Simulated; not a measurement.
Entries from a set of simulations; values are calculated unless marked as measured.

## C monolayer: from the cell to its phonons

The cell holds 2 atoms: 2 C. Cell: a = 2.445 Å, b = 2.445 Å, c = 23.800 Å, α = 90.0°, β = 90.0°, γ = 120.0°. Vacuum lies along c.

| Property | Result |
| --- | --- |
| method | DFT LDA, scalar-relativistic, plane waves, PAW |
| program | unnamed code |
| settings of one run | cutoff 420 eV, 21×21×1 k-mesh, 7×7×1 q-mesh, Methfessel-Paxton occupations, smearing width 0.15 eV |
| cost | 2 runs, 83 s in all on 8 threads of Arm Neoverse V2, shared host (the runs of this entry) |
| notes | Values taken over the cell’s volume include its vacuum. The program’s warnings: symmetry narrowed by fft grid. With no gap, or one that is small against the smearing, the frequencies hang on the k mesh and the smearing, most of all near Kohn anomalies. In a sheet or slab the interpolated bending branch near Γ is rough, since the rotational sum rule isn’t imposed. The starting cell was built on a prototype and not taken from a measurement. These are harmonic frequencies at zero temperature: anharmonic shifts, linewidths and thermal expansion are left out. |
| space group (within 0.01 Å) | P6/mmm |
| area per atom | 2.59 Å² |
| electronic character | no gap on this mesh |
| highest optical mode at the zone centre (no LO-TO term) | 1549 cm⁻¹ |
| lowest optical zone-centre mode | 898 cm⁻¹ |
| lowest mode on the q mesh (acoustic modes at Γ apart) | 52.4 cm⁻¹ |
| highest frequency on the path or at a solved wavevector | 1648 cm⁻¹ |
| zero-point energy per atom | 174 meV |
| heat capacity at 300 K | 8.54 J/(mol atoms K) |
| vibrational entropy at 300 K | 6.43 J/(mol atoms K) |
| imaginary modes on the 7×7×1 q mesh | none |

The structure is a minimum as far as tested: no mode is imaginary at the 8 irreducible wavevectors of the 7×7×1 mesh, and the softest away from the acoustic zeros lies at 52 cm⁻¹. The optical modes at Γ span 898 to 1549 cm⁻¹.

[Hosts, paths, dates, database ids (printed as entryN), source tags and the programs' standing remarks are cut or masked in the printed files.]
